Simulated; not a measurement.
# (SrO)1(LiCl)3 [001] superlattice, started as rocksalt type: phonon inputs changed, part 2 of 2

Which inputs matter for the phonons of (SrO)1(LiCl)3 [001] superlattice, started as rocksalt type, and which break the run?

DFT PBEsol, scalar-relativistic, plane waves, PAW.

So far. Step 2 (Modes at Γ): Before it was imposed, the acoustic sum rule was missed by 0.0017 eV/Å² and the charge sum rule by 0.0066 e. Small misses are needed for a sound result but don't prove that mesh and cutoff are converged. The lowest optical mode is imaginary, 184.5i cm⁻¹, so the energy falls along it.

The structure was built from a prototype and need not be the compound's stable phase.

### 3. Test: one atom moved

The change under test: one atom moved. Away from rest the second derivatives are not those of a minimum. Against the base run the input also has no field response, no Raman tensors and a cap on SCF iterations.

Input file input.yaml:

```yaml
crystal:
  lattice:
    - [2.5053982963, 2.5053982963, 0.0]
    - [-2.5053982963, 2.5053982963, 0.0]
    - [0.0, 0.0, 10.7162959722]
  atoms:
    - { symbol: Cl, position: [0.0159655253, -0.0159655253, 0.2610559692] }
    - { symbol: Cl, position: [0.5, 0.5, 0.5] }
    - { symbol: Cl, position: [0.0, 0.0, 0.7389440308] }
    - { symbol: Li, position: [0.5, 0.5, 0.2192996068] }
    - { symbol: Li, position: [0.0, 0.0, 0.5] }
    - { symbol: Li, position: [0.5, 0.5, 0.7807003932] }
    - { symbol: O, position: [0.5, 0.5, 0.0] }
    - { symbol: Sr, position: [0.0, 0.0, 0.0] }
kpoints:
  mp_grid: { grid: [8, 8, 2] }
hamiltonian:
  xc: pbesol
scf:
  occupations: { method: fixed }
  max_iter: 100
output:
  eigenvalues: true
phonons:
  method: dfpt
```

Command:

```
> dft run input.yaml --threads 8 --pin off --max-ram 14336MiB --backend cpu --events-out ev --progress --plain --runs-dir out
```

Numbers of over 12 decimals in the logs are rounded to 6 here.

Output:

```text
zone centre: on kpoints.mp_grid the ground state, and the responses unless they are solved on pairs of k-points, stand on 42 of the mesh's 128 k-points, reduced under 2 symmetry operations, with k and −k counted as one. Each operation leaves every solved displacement unchanged or reverses it
[...]
Crystal: 8 atoms, lattice volume = 134.533 Å³
Basis set: ecut = 420 eV, 2631 PW (Γ), exchange–correlation on 48×48×144 points (8 copies of the dense FFT grid, shifted against one another)
Bands: 31, of which v1, the nominal top of the filled ones, is band 23 counted from 1 (22 counted from 0)
Symmetry: 2 space group operations
k-points: 42 of 128 (time reversal used)
[...]
SCF iter   1: F=—  HF=-7858.103643 eV  |F-HF|=—  |Δ(HF+E_count)|=         —  Δρ=7.62e-3  dr2=8.92e-2  ethr=1.77e-3  ⟨swp⟩=5.6  Hψ=5896  notcnv=0  defer=204
[...]
SCF iter   9: F=-7858.078022 eV  HF=-7858.078022 eV  |F-HF|=3.64e-12  |Δ(HF+E_count)|=  2.57e-10  Δρ=1.46e-7  dr2=3.78e-11  ethr=1.00e-12  ⟨swp⟩=17.2  Hψ=10687  notcnv=0
SCF 1 converged in 9 iterations: F = -7858.078022 eV  dr2 = 3.78e-11
[...]
SCF converged after 9 iterations
Free energy (F): -7858.078022 eV
[...]
Internal energy: -7858.078022 eV  (E = F + TS)
E sigma→0 (E₀):  -7858.078022 eV
Fermi energy:    4.335075 eV
[...]
--- Band table (eV; the first three rows and the last of 42) ---
  k-point 0: bands = [... 19 lower, 3.1421, 3.4985, 4.3349, 4.3351, 8.5060, 8.5416, 10.5133, 10.6400, ... 4 higher]
  k-point 1: bands = [... 19 lower, 3.1376, 3.3496, 4.3342, 4.3344, 8.5080, 8.9025, 9.6003, 11.2425, ... 4 higher]
  k-point 2: bands = [... 19 lower, 3.1788, 3.4196, 3.9876, 4.1416, 8.8835, 8.9458, 10.5844, 10.7779, ... 4 higher]
  k-point 41: bands = [... 19 lower, 2.7206, 3.4364, 4.1789, 4.1791, 8.8588, 8.8628, 10.3428, 10.8702, ... 4 higher]
[...]
ASR residual: 1.675e-3 → 0.000e0 eV/Å²; symmetrization residual: 1.167e-6 eV/Å²
[...]
non-analytic LO–TO correction: not included (Born effective charges unavailable; polar crystals: no LO–TO splitting at Γ)
```

The job ended after 60 s (8 threads of Arm Neoverse V1, shared host; peak memory 1 GiB; 6.9 min of CPU time).

The run finished. A setting was moved off its sound value on purpose, so it serves as a test and not as the result.

The fault put into the input: an atom off its rest position.

### 4. Test: a typed displacement of 0.002 Å

The change under test: a typed displacement of 0.002 Å. A short step drowns in force noise and a long one picks up anharmonic terms. Against the base run the input also has finite displacements, to which this key belongs, in place of linear response, in the unit cell, no field response and no Raman tensors.

Changes to input.yaml since step 3:

```diff
@@ -6,3 +6,3 @@
   atoms:
-    - { symbol: Cl, position: [0.0159655253, -0.0159655253, 0.2610559692] }
+    - { symbol: Cl, position: [0.0, 0.0, 0.2610559692] }
     - { symbol: Cl, position: [0.5, 0.5, 0.5] }
@@ -20,3 +20,2 @@
   occupations: { method: fixed }
-  max_iter: 100
 output:
@@ -24,2 +23,4 @@
 phonons:
-  method: dfpt
+  method: fd
+  supercell: [1, 1, 1]
+  amplitude: 0.002
```

Output:

```text
[...]
Crystal: 8 atoms, lattice volume = 134.533 Å³
Basis set: ecut = 420 eV, 2631 PW (Γ), exchange–correlation on 48×48×144 points (8 copies of the dense FFT grid, shifted against one another)
Bands: 31, of which v1, the nominal top of the filled ones, is band 23 counted from 1 (22 counted from 0)
Symmetry: 16 space group operations
k-points: 30 of 128
[...]
SCF iter   1: F=—  HF=-7858.107713 eV  |F-HF|=—  |Δ(HF+E_count)|=         —  Δρ=7.59e-3  dr2=8.85e-2  ethr=1.77e-3  ⟨swp⟩=5.6  Hψ=4160  notcnv=0  defer=143
[...]
SCF iter  10: F=-7858.082284 eV  HF=-7858.082284 eV  |F-HF|=1.82e-12  |Δ(HF+E_count)|=  4.55e-12  Δρ=5.25e-8  dr2=4.93e-12  ethr=1.00e-12  ⟨swp⟩=14.9  Hψ=5916  notcnv=0
SCF 1 converged in 10 iterations: F = -7858.082284 eV  dr2 = 4.93e-12
[...]
Symmetry: 2 space group operations
k-points: 42 of 128 (time reversal used)
[...]
iter 1 solved again at ethr=2.77e-8 eV; its pass at ethr=3.10e-3 eV (dr2=1.27e-5 eV) is discarded
SCF iter   1: F=—  HF=-7858.082249 eV  |F-HF|=—  |Δ(HF+E_count)|=         —  Δρ=1.10e-4  dr2=3.29e-5  ethr=2.77e-8  ⟨swp⟩=3.0  Hψ=5979  notcnv=0  defer=207
eigensolver tolerance schedule calibrated: the retry pair's looser diagonalisation under-reported the residual by θ = 0.61 (0.12/decade); ethr = c·dr2/N_el runs at the constant in force after the calibration composes with the one it found (an armed cap, an earlier calibration), c = 6.8e-2
[...]
SCF iter   2: F=—  HF=-7858.082272 eV  |F-HF|=—  |Δ(HF+E_count)|=   2.38e-5  Δρ=4.43e-5  dr2=4.35e-6  ethr=2.77e-8  ⟨swp⟩=2.0  Hψ=2152  notcnv=0  defer=152
[...]
SCF iter   8: F=-7858.082272 eV  HF=-7858.082272 eV  |F-HF|=1.82e-12  |Δ(HF+E_count)|=  9.09e-13  Δρ=2.21e-8  dr2=6.34e-13  ethr=1.00e-12  ⟨swp⟩=6.0  Hψ=5456  notcnv=0
SCF 2 converged in 8 iterations: F = -7858.082272 eV  dr2 = 6.34e-13
[...]
SCF iter   7: F=-7858.082281 eV  HF=-7858.082281 eV  |F-HF|=9.09e-13  |Δ(HF+E_count)|=  1.46e-10  Δρ=4.16e-8  dr2=2.11e-12  ethr=1.00e-12  ⟨swp⟩=5.0  Hψ=5905  notcnv=0
SCF 3 converged in 7 iterations: F = -7858.082281 eV  dr2 = 2.11e-12
[...]
SCF iter   7: F=-7858.082277 eV  HF=-7858.082277 eV  |F-HF|=3.64e-12  |Δ(HF+E_count)|=  7.46e-11  Δρ=5.28e-8  dr2=3.51e-12  ethr=1.00e-12  ⟨swp⟩=5.9  Hψ=6179  notcnv=0
SCF 4 converged in 7 iterations: F = -7858.082277 eV  dr2 = 3.51e-12
[...]
SCF iter   7: F=-7858.082280 eV  HF=-7858.082280 eV  |F-HF|=0.00e0  |Δ(HF+E_count)|=  7.00e-11  Δρ=2.81e-8  dr2=1.11e-12  ethr=1.00e-12  ⟨swp⟩=5.0  Hψ=5907  notcnv=0
SCF 5 converged in 7 iterations: F = -7858.082280 eV  dr2 = 1.11e-12
[...]
SCF iter   7: F=-7858.082278 eV  HF=-7858.082278 eV  |F-HF|=2.73e-12  |Δ(HF+E_count)|=  3.46e-11  Δρ=3.34e-8  dr2=1.50e-12  ethr=1.00e-12  ⟨swp⟩=5.0  Hψ=5934  notcnv=0
SCF 6 converged in 7 iterations: F = -7858.082278 eV  dr2 = 1.50e-12
[...]
SCF iter   9: F=-7858.082278 eV  HF=-7858.082278 eV  |F-HF|=0.00e0  |Δ(HF+E_count)|=  1.73e-11  Δρ=4.53e-8  dr2=1.08e-12  ethr=1.00e-12  ⟨swp⟩=5.2  Hψ=4854  notcnv=0
SCF 7 converged in 9 iterations: F = -7858.082278 eV  dr2 = 1.08e-12
[...]
SCF iter   7: F=-7858.082282 eV  HF=-7858.082282 eV  |F-HF|=4.55e-12  |Δ(HF+E_count)|=  1.76e-10  Δρ=5.58e-8  dr2=3.96e-12  ethr=1.00e-12  ⟨swp⟩=5.4  Hψ=6001  notcnv=0
SCF 8 converged in 7 iterations: F = -7858.082282 eV  dr2 = 3.96e-12
[...]
SCF iter   7: F=-7858.082281 eV  HF=-7858.082281 eV  |F-HF|=6.37e-12  |Δ(HF+E_count)|=  9.09e-12  Δρ=5.03e-8  dr2=1.53e-12  ethr=1.00e-12  ⟨swp⟩=5.4  Hψ=4825  notcnv=0
SCF 9 converged in 7 iterations: F = -7858.082281 eV  dr2 = 1.53e-12
SCF converged after 10 iterations
Free energy (F): -7858.082284 eV
[...]
Internal energy: -7858.082284 eV  (E = F + TS)
E sigma→0 (E₀):  -7858.082284 eV
Fermi energy:    4.334762 eV
[...]
--- Forces (eV/Å), atoms counted from 1 ---
  atom   1  Cl     0.00000000     0.00000000    -0.00005903
  atom   2  Cl    -0.00000000    -0.00000000     0.00000000
  atom   3  Cl     0.00000000     0.00000000     0.00005903
  atom   4  Li     0.00000000     0.00000000     0.00023356
  atom   5  Li     0.00000000     0.00000000     0.00000000
  atom   6  Li     0.00000000     0.00000000    -0.00023356
  atom   7  O     -0.00000000    -0.00000000     0.00000000
  atom   8  Sr     0.00000000     0.00000000     0.00000000
  max |Σ_I F_I| component: 1.42e-29 eV/Å
--- Band table (eV; the first three rows and the last of 30) ---
  k-point 0: bands = [... 19 lower, 3.1421, 3.4966, 4.3348, 4.3348, 8.5056, 8.5437, 10.5213, 10.6399, ... 4 higher]
  k-point 1: bands = [... 19 lower, 3.1371, 3.3486, 4.3341, 4.3341, 8.5077, 8.9041, 9.6034, 11.2458, ... 4 higher]
  k-point 2: bands = [... 19 lower, 3.1788, 3.4179, 3.9873, 4.1413, 8.8845, 8.9472, 10.5940, 10.7785, ... 4 higher]
  k-point 29: bands = [... 19 lower, 2.7195, 3.4358, 4.1787, 4.1787, 8.8627, 8.8627, 10.3428, 10.8727, ... 4 higher]
--- Phonons: 8 displaced members + reference (amplitude 0.002 Å, Σ member SCF iterations 59) ---
  symmetry images taken by strict's conditions (phonons.symmetry_images: auto; settled by no image being taken that strict refuses)
  ASR residual: 1.307e-3 → 0.000e0 eV/Å²; symmetrization residual: 2.419e-4 eV/Å²
  largest component of a force at the reference: 2.3e-4 eV/Å
[...]
density of states and harmonic sums: on the 17×17×6 q-mesh, interpolated from the force constants of a 1×1×1 supercell (no non-analytic term)
  largest difference from the sums on the solved wave vectors: F 4.70e-1 eV, S 7.28e-4 and C_V 2.58e-4 eV/K
  zero-point energy: 0.255029 eV/cell   skipped modes (ω ≤ 0): 183, of them read as no rigid motion or as one in doubt: 180 (1.000e0 modes/cell left out, lowest -184.51 cm⁻¹)   left out of the sums: 4.17e-2 of the cell's modes: C_V's classical limit lies that fraction below 3 k_B per atom; for a crystal, a wire or a layer, F and S can be off by more, and a phonons.interpolated_qmesh denser along its periods is the remedy for the sampling
```

Elapsed: 18 s, on 8 threads; peak memory 0.61 GiB; 2.2 min of CPU time.

This step gave:

```yaml
sum_rule_residual_before_enforcement: 0.001307 eV/Å²
```

Without the LO-TO term. Patterns of degenerate modes are one choice out of their space. Modes at Γ, with each element's share of the kinetic energy (negative means imaginary):

```
mode  frequency (cm⁻¹)  symmetry  Cl %  Li %  O %  Sr %
   1            -184.5       A2u     7    69   24     0
   2               0.0  acoustic    46     9    7    38
   3               0.0  acoustic    46     9    7    38
   4               0.0  acoustic    46     9    7    38
   5              68.1        Eu    46     8    3    42
   6              68.1        Eu    46     8    3    42
   7              89.2        Eg    96     4    0     0
   8              89.2        Eg    96     4    0     0
   9             107.6        Eu    83    10    0     8
  10             107.6        Eu    83    10    0     8
  11             108.7       A2u    67     5    9    19
  12             125.9       A1g    35    65    0     0
  13             221.6        Eu    19    81    0     0
  14             221.6        Eu    19    81    0     0
  15             233.6        Eu     6    58   27    10
  16             233.6        Eu     6    58   27    10
  17             244.8       A2u    46    25    2    27
  18             251.1        Eg     4    96    0     0
  19             251.1        Eg     4    96    0     0
  20             251.7       A2u    31    47   22     0
  21             273.3       A1g    65    35    0     0
  22             285.7        Eu     0    35   63     2
  23             285.7        Eu     0    35   63     2
  24             312.2       A2u     3    45   37    15
```

With finite displacements and a typed displacement of 0.002 Å in place of linear response, the modes at Γ move by up to 0.1 cm⁻¹.

### 5. What came out

```
highest optical mode at the zone centre (no LO-TO term), base                            : 312 cm⁻¹
lowest optical zone-centre mode, base                                                    : -184 cm⁻¹
highest optical mode at the zone centre (no LO-TO term), a typed displacement of 0.002 Å : 312 cm⁻¹
lowest optical zone-centre mode, a typed displacement of 0.002 Å                         : -185 cm⁻¹
```

In words: With one atom moved the lowest optical mode at Γ goes from -184.5 to -184.9 cm⁻¹ and the highest from 312.2 to 312.1 cm⁻¹, and the result is not to be trusted. With finite displacements and a typed displacement of 0.002 Å in place of linear response, the modes at Γ move by up to 0.1 cm⁻¹. The base run itself has imaginary modes: it ran to its end, but the structure is not a minimum. The starting cell was built on a prototype and not taken from a measurement, so the phase need not exist. These are harmonic frequencies at zero temperature: anharmonic shifts, linewidths and thermal expansion are left out.

[Logs are printed without paths, hosts, clocks, repeated set-up lines and the standing remarks that a program may print on its own settings, such as how far it seeks lower states.]

[Hosts, paths, dates, database ids (printed as entryN), source tags and the programs' standing remarks are cut or masked in the printed files.]
